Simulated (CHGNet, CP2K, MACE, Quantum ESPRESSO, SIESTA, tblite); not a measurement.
# Binding in twisted Zr2CO2 MXene bilayer, 38.21° (70 atoms), from plane waves to learned potentials

How much energy holds the two parts of twisted Zr2CO2 MXene bilayer, 38.21° (70 atoms) together at one geometry, and how far do cheaper bases, tight binding and learned potentials lie from plane waves?

The results are calculated values.

**1. Set-up**

The cell holds 70 atoms (14 C, 28 Zr and 28 O), with edges of 8.76, 8.76 and 26.08 Å. Recipe: Zr2CO2 MXene (a = 3.31 Å) under Zr2CO2 MXene (a = 3.31 Å), bilayer, commensurate cell of 7 unit cells a layer, twist 38.21 deg; facing planes 2.88 Å apart; 14 Å of vacuum; layers as built, displaced by a Gaussian of 0.01 Å. Regions: layer 1, 35 atoms; layer 2, 35 atoms.

**2. The reference input**

Quantum ESPRESSO 7.5: Kohn-Sham DFT, PBE+D3(BJ), SSSP efficiency 1.3.0 pseudopotentials, plane waves. Its input, pw.in, for the unchanged cell:

```
&control
  calculation = 'scf'
  pseudo_dir = './pseudo'
  outdir = './tmp'
  disk_io = 'none'
  tprnfor = .true.
/
&system
  ibrav = 0
  nat = 70
  ntyp = 3
  ecutwfc = 60
  ecutrho = 480
  nosym = .true.
  occupations = 'smearing'
  smearing = 'fd'
  degauss = 0.003675
  vdw_corr = 'dft-d3'
  dftd3_version = 4
  dftd3_threebody = .false.
/
&electrons
  conv_thr = 3.5e-07
  electron_maxstep = 100
  mixing_beta = 0.4
  mixing_mode = 'local-TF'
  diagonalization = 'david'
/
ATOMIC_SPECIES
C 12.011 C.upf
Zr 91.224 Zr.upf
O 15.999 O.upf
CELL_PARAMETERS angstrom
8.75740 0.00000 0.00000
-4.37870 7.58413 0.00000
0.00000 0.00000 26.08000
ATOMIC_POSITIONS crystal
C 0.00189 0.00133 0.35697
Zr 0.18967 0.23873 0.40905
Zr 0.23769 0.04654 0.30425
O 0.23706 0.04875 0.44412
[... 64 atom lines left out ...]
O 0.83638 0.21756 0.73222
O 0.78631 0.97927 0.55454
K_POINTS gamma
```

```console
$ OMP_NUM_THREADS=1 mpirun -np 4 pw.x -in pw.in > output.txt
```

Wall time 13 min (4 MPI ranks of Arm Neoverse N1, shared host); peak memory 5.8 GiB; 52 min of CPU time.

It converged with an r.m.s. force component of 0.27 eV/Å.

**3. The levels**

Every level solves the same cells as single points, and levels with atom-centred bases add cells with ghost atoms. CPU time is summed over a level's finished runs, on a host shared with the other runs, so it is rough; the force column is the median over cells of the r.m.s. difference of force components from the reference.

| level | basis or training data | k-points | runs finished | CPU time | peak memory (GiB) | force difference (meV/Å) |
| --- | --- | --- | --- | --- | --- | --- |
| QE, PBE+D3(BJ) | plane waves, SSSP efficiency, 60/480 Ry | Γ | 3 of 3 | 1.7 h | 5.8 | reference |
| CP2K double zeta, PBE+D3(BJ) | DZVP-MOLOPT-SR, GTH-PBE potentials, 600 Ry | Γ | 5 of 5 | - | - | 24 |
| CP2K double zeta, BLYP+D3(BJ) | DZVP-MOLOPT-SR, GTH-BLYP potentials, 600 Ry | Γ | 5 of 5 | - | - | 111 |
| tblite GFN1-xTB | tight binding with its own dispersion term | Γ | 3 of 3 | - | - | 444 |
| CHGNet 0.3.0 | trained on PBE(+U) plane-wave data | - | 3 of 3 | - | - | 475 |
| MACE MP-0b3 medium | trained on PBE(+U) plane-wave data | - | 3 of 3 | - | - | 206 |

The reference's own r.m.s. force component runs from 245 to 280 meV/Å over these cells.

**4. Interaction energy**

Whole cell less its two parts, each frozen at its place in the whole and solved in the same cell at the same level, so that each level's energy zero cancels. The face is 66.42 Å²; the nearest atoms of the two parts stand 2.92 Å apart. Counterpoise: each part solved again with the other's basis functions left in place, without its atoms.

```tsv
level	interaction (eV)	per area (meV/Å²)	with counterpoise (meV/Å²)	pairwise dispersion term (meV/Å²)	the rest (meV/Å²)	net force on the upper part, outwards (eV/Å)
QE, PBE+D3(BJ)	-1.702	-25.6	-	-28.2	2.6	-0.38
CP2K double zeta, PBE+D3(BJ)	-1.830	-27.6	-25.6	-27.9	0.3	-0.34
CP2K double zeta, BLYP+D3(BJ)	-3.306	-49.8	-48.2	-55.3	5.5	-2.67
tblite GFN1-xTB	8.026	120.8	-	-	-	-1.73
CHGNet 0.3.0	-0.303	-4.6	-	-	-	0.38
MACE MP-0b3 medium	0.264	4.0	-	-	-	0.57
```

The rest is the uncorrected interaction less the dispersion term. Worked for the reference: -57277.0214 eV for the whole, less -28637.6711 and -28637.6486 eV for the parts, leaves -1.7017 eV; over 66.42 Å² that is -25.6 meV/Å², or -0.41 J/m².

**5. Gaps**

Highest filled to lowest empty Kohn-Sham level on the runs' k-points, in eV; a dash marks partly filled levels or a spacing under 0.15 eV.

```tsv
level	whole	lower part	upper part
QE, PBE+D3(BJ)	1.57	1.62	1.64
CP2K double zeta, PBE+D3(BJ)	1.56	1.62	1.64
CP2K double zeta, BLYP+D3(BJ)	1.60	1.66	1.67
```

**6. Outcome**

With plane waves (PBE+D3(BJ)) the parts bind by 25.6 meV/Å² at this geometry: the dispersion term gives -28.2 and the rest 2.6 meV/Å². The reference's net force on the upper part is 0.38 eV/Å towards the lower one, so its minimum lies at another spacing. CP2K double zeta, PBE+D3(BJ) gives -27.6 meV/Å²; counterpoise takes 2.0 off the binding and leaves -25.6, closer to the reference, which lies between the two.

CP2K double zeta, PBE+D3(BJ) shares the reference's dispersion term within 1 meV/Å², so agreement with it tests only the rest. The net force on the upper part has the other sign in CHGNet 0.3.0 and MACE MP-0b3 medium. Other functionals: CP2K double zeta, BLYP+D3(BJ) -49.8 (-48.2 with counterpoise) meV/Å², to be set against -27.6 (-25.6 with counterpoise) for PBE+D3(BJ) in the same program and basis. The learned potentials give -4.6 (CHGNet 0.3.0) and 4.0 (MACE MP-0b3 medium) meV/Å². They carry no dispersion term, so the fair yardstick is the reference without it, 2.6 meV/Å². tblite GFN1-xTB gives 120.8 meV/Å², the wrong sign. The gap of the whole cell runs from 1.56 to 1.60 eV over the DFT levels.

**Limits.** The parts are frozen, so their deformation isn't counted. Without counterpoise, atom-centred bases tend to overbind, since each part borrows the other's functions; counterpoise can overcorrect a small basis. The parts also feel their periodic images across the vacuum, and no dipole correction is made. No level relaxed the geometry, so these aren't equilibrium binding energies. The reference samples only Γ, in a cell whose shortest periodic width is 8 Å. The reference isn't exact: its cutoffs and mesh weren't converged further here. The learned potentials mimic data converged in k, so the sampling error of the reference's coarse mesh counts against them here, while programs on the same mesh share it. Where levels are smeared, the DFT runs use Fermi–Dirac occupations at 580 K (0.05 eV), and energies are free energies.

[Logs are printed without paths, hosts, clocks, repeated set-up lines and the standing remarks that a program may print on its own settings, such as how far it seeks lower states.]

[Hosts, paths, dates, database ids (printed as entryN), source tags and the programs' standing remarks are cut or masked in the printed files.]
